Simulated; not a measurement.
# 1T-SnBr2 monolayer in a perpendicular field, part 2 of 2

What dipole does a perpendicular field induce in the 1T-SnBr2 monolayer, and does the gap follow? A positive field points along +c.

Plane-wave DFT, PBE-D3(BJ), built-in PAW.

So far, gap on the k-mesh (eV): step 2 (relaxing the slab) 2.27.

**3. Atoms held, field 0**

A sawtooth potential applies the field, turning back in the middle of the vacuum. With the dipole correction the typed value is the field outside the slab. The induced dipole is small, so the SCF threshold is tight.

The cell differs from the one that the last finished run ended in (c 37.027 → 21.397 Å).

input.yaml reads:

```yaml
crystal:
  lattice:
    - [4.3002095781, 0.0, 0.0]
    - [-2.1501047891, 3.7240907363, 0.0]
    - [0.0, 0.0, 21.3973417778]
  atoms:
    - { symbol: Br, position: [0.6666666667, 0.3333333333, 0.4206129945] }
    - { symbol: Sn, position: [0.0, 0.0, 0.5] }
    - { symbol: Br, position: [0.3333333333, 0.6666666667, 0.5793870055] }
kpoints:
  mp_grid: { grid: [18, 18, 1] }
  band_path:
    path: [[0, 0, 0], [0.5, 0, 0], [0.33333333, 0.33333333, 0], [0, 0, 0]]
    npoints: 16
hamiltonian:
  xc: pbe
  dispersion: d3bj
scf:
  occupations: { method: fermi_dirac, width: 0.02585 }
  convergence: { dr2_threshold: 1.0e-10 }
efield:
  axis: 3
  dipole_correction: true
  ramp_position: 0.97
  ramp_width: 0.06
  amplitude: 0
output:
  dos: { projected: true, e_range: [-6, 5] }
  write_potential: true
  write_density: true
  volumetric_format: npy
  elf: true
```

Command:

```console
> dft run input.yaml --threads 2 --pin off --max-ram 3072MiB --backend cpu --events-out ev --progress --plain --runs-dir out
```

Numbers of over 12 decimals in the logs are rounded to 6 here.

Output:

```text
[...]
Crystal: 3 atoms, lattice volume = 342.665 Å³
Basis set: ecut = 420 eV, 6665 PW (Γ)
Bands: 18, of which v1, the nominal top of the filled ones, is band 14 counted from 1 (13 counted from 0)
Symmetry: 6 space group operations
k-points: 37 of 324 (time reversal used)
[...]
SCF iter   1: F=—  HF=-11593.420192 eV  |F-HF|=—  |Δ(HF+E_count)|=         —  Δρ=4.34e-4  dr2=1.52e-3  ethr=1.77e-3  p=0.000 e·Å  D=1.82e-14 V/Å  ΔV_dip=-0.00 eV  dr2_dipole=6.12e-10  V_vac-E_F(+/−)=5.41/5.41 eV  ⟨swp⟩=8.1  Hψ=4274  notcnv=0
efield: sawtooth ramp at fractional position 0.9700 (set: `efield.ramp_position`, or a place that a band, a saddle search or an elastic batch's reference lends), width 0.0600; the density the first Hamiltonian is built on has a dipole p = 0.000 e·Å; the dipole correction subtracts the counter field D = 1.82e-14 V/Å, which shifts the + side's vacuum level by -0.00 eV against the − side's; the planar-averaged density in the ramp window peaks in size at 3.2e-6 e/Å³
[...]
SCF iter   2: F=—  HF=-11593.421278 eV  |F-HF|=—  |Δ(HF+E_count)|=   1.09e-3  Δρ=2.95e-4  dr2=4.66e-4  ethr=5.42e-6  p=-0.000 e·Å  D=-7.65e-6 V/Å  ΔV_dip=0.00 eV  dr2_dipole=2.33e-9  V_vac-E_F(+/−)=5.35/5.35 eV  ⟨swp⟩=3.0  Hψ=1717  notcnv=0
[...]
SCF iter  10: F=-11593.421370 eV  HF=-11593.421370 eV  |F-HF|=9.09e-12  |Δ(HF+E_count)|=  1.35e-10  Δρ=2.48e-8  dr2=4.05e-12  ethr=1.00e-12  p=-0.000 e·Å  D=-9.54e-9 V/Å  ΔV_dip=0.00 eV  dr2_dipole=2.36e-13  V_vac-E_F(+/−)=5.29/5.29 eV  ⟨swp⟩=3.0  Hψ=1431  notcnv=0
SCF 1 converged in 10 iterations: F = -11593.421370 eV  dr2 = 4.05e-12
[...]
NSCF: frozen V_eff on 49 k-points
efield: sawtooth ramp at fractional position 0.9700 (kept from the solve that this one continues, or follows in the run), width 0.0600; the density the first Hamiltonian is built on has a dipole p = -0.000 e·Å; the dipole correction subtracts the counter field D = -9.54e-9 V/Å, which shifts the + side's vacuum level by +0.00 eV against the − side's; the planar-averaged density in the ramp window peaks in size at 2.4e-9 e/Å³
[...]
SCF converged after 10 iterations
Free energy (F): -11593.421370 eV
[...]
Internal energy: -11593.421370 eV  (E = F + TS)
E sigma→0 (E₀):  -11593.421370 eV
Fermi energy:    -2.340022 eV
Dipole field:    D = 0.000000 V/Å  (p = 0.000001 e·Å, saw-weighted, corrected)
Work function:   Φ+ = 5.2941 eV   Φ− = 5.2941 eV
Levels:          The Fermi level and band energies are counted from a zero that moves with the ramp; work functions are not
[...]
--- Band table (eV; the first three rows and the last of 37) ---
  k-point 0: bands = [... 10 lower, -5.0773, -4.9460, -4.9460, -3.9626, -1.2525, 0.2378, 0.2378, 2.4097]
  k-point 1: bands = [... 10 lower, -5.1312, -4.9930, -4.9217, -3.8845, -1.1541, 0.1805, 0.2648, 2.4698]
  k-point 2: bands = [... 10 lower, -5.1788, -5.1172, -4.8955, -3.7310, -0.9086, 0.0720, 0.3388, 2.6136]
  k-point 36: bands = [... 10 lower, -6.2816, -5.1276, -5.1276, -3.5238, 0.4207, 0.4207, 1.1093, 4.2325]
```

The job ended after 21 s (2 threads of Arm Neoverse V2, shared host; peak memory 0.62 GiB).

Reading the cycles: dr2 is the Hartree energy of the density residual (eV), the measure of convergence; HF is the Harris–Foulkes estimate of the energy, which meets the free energy F at convergence.

Numbers from this step:

- dipole along the normal: 9.27e-7 e·Å
- gap along the path: 2.271 eV
- smallest direct gap along the path: 2.710 eV
- ionisation energy, upper face: 6.478 eV
- electron affinity, upper face: 4.207 eV
- gap, the smaller of path and mesh: 2.271 eV

Running mean over a fixed 2.5 Å (it still follows the layers) of the planar mean; the ramp of the sawtooth is left out. Electron's electrostatic potential energy less the Fermi level against z:

```
z (Å)  electron's electrostatic potential energy less the Fermi level (eV)
  3.0                                                                 5.29
  3.5                                                                 5.29
  4.0                                                                 5.29
  4.5                                                                 5.29
  5.0                                                                 5.29
  5.5                                                                 5.29
  6.0                                                                 5.28
  6.5                                                                 5.20
  7.0                                                                 4.86
  7.5                                                                 3.43
  8.0                                                                 1.19
  8.5                                                               -0.595
  9.0                                                                -1.99
  9.5                                                                -2.93
 10.0                                                                -2.90
 10.5                                                                -2.15
 11.0                                                                -2.29
 11.5                                                                -2.99
 12.0                                                                -2.80
 12.5                                                                -1.72
 13.0                                                               -0.290
 13.5                                                                 1.66
 14.0                                                                 3.83
 14.5                                                                 4.98
 15.0                                                                 5.23
 15.5                                                                 5.28
 16.0                                                                 5.29
 16.5                                                                 5.29
 17.0                                                                 5.29
 17.5                                                                 5.29
 18.0                                                                 5.29
```

The density of states has structure finer than the step of the table below, so its rows give means over 0.2 eV, whole bins alone (the curve runs from -6 to 3.07 eV). Peaks (eV: height): -3.55: 8.21, -2.75: 21.1, -2.64: 33.7, -1.23: 12.2, 2.79: 5.45.

Density of states against energy, zero at the Fermi level of the run, which the smearing sets inside the gap; means over each step:

```csv
energy (eV),density of states (states/eV a cell)
-4.8,0
-4.6,1.93
-4.4,3.17
-4.2,2.49
-4.0,2.46
-3.8,3.49
-3.6,5.92
-3.4,4.11
-3.2,2.58
-3.0,2.67
-2.8,11.2
-2.6,10.1
-2.4,0
-2.2,0
-2.0,0
-1.8,0
-1.6,1.09
-1.4,3.39
-1.2,5.10
-1.0,0
-0.8,0
-0.6,0
-0.4,0
-0.2,0
0.0,0
0.2,0
0.4,0
0.6,0
0.8,0
1.0,0.00321
1.2,0.226
1.4,0.310
1.6,0.439
1.8,1.37
2.0,3.04
2.2,1.70
2.4,3.28
2.6,3.34
2.8,4.55
```

Projected DOS per atom over height of the atomic layer and energy from the Fermi level. Layers: Br Sn Br from below.

Ten even steps from '_' (0.00 states/eV) to '@' (3.28 states/eV), each cell a mean:
```
..@@..
..**..
__++__
__..__
______
______
______
______
______
______
==--==
______
______
##__##
@@__@@
==..==
++::++
::::::
::..::
______
______
______
```
Columns: height of the atomic layer (Å) from 9 to 12.4; rows upwards: energy from the Fermi level (eV) from -5.96 to 3.04.

Electronic bands along the path, in eV, zero at the Fermi level of the run, which the smearing sets inside the gap:

```
  point  band 11  band 12  band 13  band 14  band 15  band 16  band 17  band 18
      Γ    -2.74    -2.61    -2.61    -1.62     1.09     2.58     2.58     4.75
halfway    -3.23    -2.75    -2.57    -1.26     1.82     2.75     2.94     5.29
      M    -3.54    -2.73    -2.66    -1.62     1.93     3.14     3.32     5.00
halfway    -3.66    -2.81    -2.71    -1.34     2.36     2.94     3.36     5.52
      K    -3.94    -2.79    -2.79    -1.18     2.76     2.76     3.45     6.57
halfway    -3.12    -2.84    -2.64    -1.19     2.33     2.39     3.07     5.58
      Γ    -2.74    -2.61    -2.61    -1.62     1.09     2.58     2.58     4.75
```

ELF in the ca plane at fractional y = 0.000, with atoms of Sn within 0.2 Å of it. It is the smooth field of the valence electrons, not physical close to the nuclei.

Values, 6 rows by 16 columns, each cell a mean:
```
0.00 0.00 0.00 0.00 0.00 0.00 0.02 0.17 0.24 0.24 0.17 0.02 0.00 0.00 0.00 0.00
0.00 0.00 0.00 0.00 0.00 0.05 0.28 0.31 0.27 0.27 0.31 0.29 0.05 0.00 0.00 0.00
0.00 0.00 0.00 0.00 0.01 0.17 0.61 0.68 0.20 0.20 0.68 0.61 0.17 0.01 0.00 0.00
0.00 0.00 0.00 0.00 0.01 0.14 0.56 0.61 0.19 0.19 0.61 0.56 0.14 0.01 0.00 0.00
0.00 0.00 0.00 0.00 0.00 0.03 0.17 0.22 0.30 0.30 0.22 0.17 0.03 0.00 0.00 0.00
0.00 0.00 0.00 0.00 0.00 0.00 0.01 0.19 0.20 0.20 0.19 0.01 0.00 0.00 0.00 0.00
```
Columns run along c (16.0 Å, from fractional 0.09 to 0.83 of the cell), rows up along a (4.3 Å). Atoms in or near the plane, at fractional coordinates: Sn at (0.50, 0.00).

Electrostatic potential energy in the ca plane at fractional y = 0.000, with atoms of Sn within 0.2 Å of it. With pseudopotentials it is smooth inside the atoms' cores, unlike the true potential.

Ten even steps from '0' (-14 eV) to '9' (3 eV), each cell a mean:
```
99999999999999999998730699116899999999999999
99999999999999999998851010037899999999999999
99999999999999999998875212468899999999999999
99999999999999999998887766788889999999999999
99999999999999999987788888887789999999999999
99999999999999999987788888887788999999999999
99999999999999999988888777888889999999999999
99999999999999999998876545678899999999999999
99999999999999999999863000157899999999999999
99999999999999999998740264026899999999999999
99999999999999999998730899305899999999999999
```
Columns run along c (16.0 Å, from fractional 0.09 to 0.83 of the cell; values clipped at the 3rd and 97th percentile), rows up along a (4.3 Å). Atoms in or near the plane, at fractional coordinates: Sn at (0.50, 0.00).

Valence density in the ca plane at fractional y = 0.000, with atoms of Sn within 0.2 Å of it. It is the smooth field of the valence electrons, not physical close to the nuclei.

Values in units of 1e0 e/Å³, 6 rows by 16 columns, each cell a mean:
```
0.0 0.0 0.0 0.0 0.0 0.0 0.0 0.1 3.1 3.1 0.1 0.0 0.0 0.0 0.0 0.0
0.0 0.0 0.0 0.0 0.0 0.0 0.0 0.1 0.3 0.3 0.1 0.0 0.0 0.0 0.0 0.0
0.0 0.0 0.0 0.0 0.0 0.0 0.1 0.2 0.1 0.1 0.2 0.1 0.0 0.0 0.0 0.0
0.0 0.0 0.0 0.0 0.0 0.0 0.1 0.2 0.1 0.1 0.2 0.1 0.0 0.0 0.0 0.0
0.0 0.0 0.0 0.0 0.0 0.0 0.0 0.1 0.5 0.5 0.1 0.0 0.0 0.0 0.0 0.0
0.0 0.0 0.0 0.0 0.0 0.0 0.0 0.1 4.7 4.7 0.1 0.0 0.0 0.0 0.0 0.0
```
Columns run along c (16.0 Å, from fractional 0.09 to 0.83 of the cell), rows up along a (4.3 Å). Atoms in or near the plane, at fractional coordinates: Sn at (0.50, 0.00).

The gap is 2.27 eV, with the valence edge 6.48 eV and the conduction edge 4.21 eV under the upper vacuum level.

**4. Atoms held, field 0.1 V/Å**

Edit input.yaml of step 3 so:

```diff
@@ -25,5 +25,4 @@
   ramp_width: 0.06
-  amplitude: 0
+  amplitude: 0.1
 output:
-  dos: { projected: true, e_range: [-6, 5] }
   write_potential: true
@@ -31,2 +30 @@
   volumetric_format: npy
-  elf: true
```

Output:

```text
[...]
Crystal: 3 atoms, lattice volume = 342.665 Å³
Basis set: ecut = 420 eV, 6665 PW (Γ)
Bands: 18, of which v1, the nominal top of the filled ones, is band 14 counted from 1 (13 counted from 0)
Symmetry: 6 space group operations
k-points: 37 of 324 (time reversal used)
[...]
--- Band table (eV; the first three rows and the last of 37) ---
  k-point 0: bands = [... 10 lower, -5.0800, -4.9441, -4.9441, -3.9626, -1.2529, 0.2375, 0.2375, 2.2190]
  k-point 1: bands = [... 10 lower, -5.1330, -4.9920, -4.9206, -3.8847, -1.1545, 0.1800, 0.2644, 2.2633]
  k-point 2: bands = [... 10 lower, -5.1800, -5.1162, -4.8950, -3.7312, -0.9091, 0.0714, 0.3384, 2.3746]
  k-point 36: bands = [... 10 lower, -6.2821, -5.1359, -5.1197, -3.5241, 0.4195, 0.4210, 1.1089, 4.2225]
[key lines of the parts left out:]
SCF converged after 11 iterations
Free energy (F): -11593.423527 eV
Fermi energy:    -2.340405 eV
Dipole field:    D = 0.022788 V/Å  (p = 0.043153 e·Å, saw-weighted, corrected)
```

Run time: 21 s. Hardware: 2 threads; peak memory 0.6 GiB; 42 s of CPU time.

The dipole is 0.0432 e·Å, and the gap 2.271 eV.

**5. Single point, field -0.1 V/Å**

Edit input.yaml of step 4 so:

```diff
@@ -25,3 +25,3 @@
   ramp_width: 0.06
-  amplitude: 0.1
+  amplitude: -0.1
 output:
```

Output:

```text
[...]
Crystal: 3 atoms, lattice volume = 342.665 Å³
Basis set: ecut = 420 eV, 6665 PW (Γ)
Bands: 18, of which v1, the nominal top of the filled ones, is band 14 counted from 1 (13 counted from 0)
Symmetry: 6 space group operations
k-points: 37 of 324 (time reversal used)
[...]
--- Band table (eV; the first three rows and the last of 37) ---
  k-point 0: bands = [... 10 lower, -5.0800, -4.9441, -4.9441, -3.9626, -1.2529, 0.2375, 0.2375, 2.2190]
  k-point 1: bands = [... 10 lower, -5.1330, -4.9920, -4.9206, -3.8847, -1.1545, 0.1800, 0.2644, 2.2633]
  k-point 2: bands = [... 10 lower, -5.1800, -5.1162, -4.8950, -3.7312, -0.9091, 0.0714, 0.3384, 2.3746]
  k-point 36: bands = [... 10 lower, -6.2821, -5.1359, -5.1197, -3.5241, 0.4195, 0.4210, 1.1089, 4.2225]
[key lines of the parts left out:]
SCF converged after 11 iterations
Free energy (F): -11593.423527 eV
Fermi energy:    -2.340405 eV
Dipole field:    D = -0.022788 V/Å  (p = -0.043153 e·Å, saw-weighted, corrected)
```

It took 21 s on 2 threads; peak memory 0.61 GiB.

The dipole is -0.0432 e·Å, and the gap 2.271 eV.

**6. Response, atoms held**

This step: plane-wave DFT, PBE-D3(BJ), built-in PAW; response to a field along the normal, atoms held.

The dipoles give the slope, and the difference of two potentials shows where the field is screened.

Numbers from this step:

```
equivalent conductor thickness p/(ε₀AE) : 4.876 Å
distance between the outer atoms        : 3.397 Å
```

The dipole of the cell by applied field:

```csv
applied field (V/Å),dipole of the cell (e·Å)
-0.1000,-0.0432
0.0000,9.3e-7
0.1000,0.0432
```

Local field over the applied field, running mean. From the potentials at -0.1 and 0.1 V/Å; running mean over 2.5 Å. Local field over applied field against z:

```csv
z (Å),local field over applied field
4.5,0.999
5.0,0.998
5.5,0.993
6.0,0.978
6.5,0.939
7.0,0.853
7.5,0.717
8.0,0.556
8.5,0.390
9.0,0.246
9.5,0.154
10.0,0.113
10.5,0.0946
11.0,0.0967
11.5,0.119
12.0,0.168
12.5,0.272
13.0,0.423
13.5,0.590
14.0,0.748
14.5,0.875
15.0,0.951
15.5,0.983
16.0,0.995
16.5,0.998
17.0,1.000
```

Electrons, planar mean, per unit field. Induced electron density against z:

| z (Å) | induced electron density (e/Å³ per V/Å) |
| --- | --- |
| 4.5 | 2.3e-6 |
| 5.0 | 8.1e-6 |
| 5.5 | 2.8e-5 |
| 6.0 | 9.3e-5 |
| 6.5 | 2.9e-4 |
| 7.0 | 8.1e-4 |
| 7.5 | 0.00198 |
| 8.0 | 0.00324 |
| 8.5 | 0.00218 |
| 9.0 | 0.00105 |
| 9.5 | 5.7e-4 |
| 10.0 | -2.1e-4 |
| 10.5 | -3.1e-4 |
| 11.0 | 4.1e-4 |
| 11.5 | 6.9e-5 |
| 12.0 | -6.9e-4 |
| 12.5 | -0.00119 |
| 13.0 | -0.00255 |
| 13.5 | -0.00309 |
| 14.0 | -0.00168 |
| 14.5 | -6.6e-4 |
| 15.0 | -2.3e-4 |
| 15.5 | -7.3e-5 |
| 16.0 | -2.2e-5 |
| 16.5 | -6.2e-6 |
| 17.0 | -1.8e-6 |

The smaller of the gaps on the path and on the k-mesh, counted as 0 under 0.03 eV. The gap stays at 2.27 eV for applied field from -0.1 to 0.1 V/Å.

By hand: between -0.1 and 0.1 V/Å the dipole changes by 0.08631 e·Å, a slope of 0.4315 e·Å²/V. A perfect conductor of thickness t has p = ε₀AEt, so t = 180.95 × 0.4315 / 16.014 = 4.88 Å (e/ε₀ = 180.95 V·Å, A in Å²).

The induced dipole is that of a conductor 4.88 Å thick.

**7. Results**

* gap without field: 2.27 eV
* ionisation energy, upper face: 6.48 eV
* electron affinity, upper face: 4.21 eV
* equivalent conductor thickness, atoms held: 4.88 Å

In words: The induced dipole equals that of a perfect conductor 4.88 Å thick, while the outer atoms lie 3.40 Å apart; an out-of-plane ε follows only once a thickness t is chosen, by 1 − 1/ε = 4.88 Å / t. The gap stays within 0.01 eV of 2.27 eV over the fields run, up to 0.1 V/Å in size. Semilocal functionals give gaps that are too small, and excitons are not included. Spin-orbit coupling is left out, which matters for the bands of elements this heavy.

[Logs are printed without paths, hosts, clocks, repeated set-up lines and the standing remarks that a program may print on its own settings, such as how far it seeks lower states.]

[Hosts, paths, dates, database ids (printed as entryN), source tags and the programs' standing remarks are cut or masked in the printed files.]

[Maps of the electrostatic potential energy from the program leave out the sawtooth potential of an applied field or a dipole correction, so their vacuum need not be flat; planar profiles and work functions include it.]

[The density of states shown here was stored with 400 of the rows of the run's finer table, so its peaks can read low, often by over a quarter, or be missed, and its means over a window can be off by a tenth or more.]
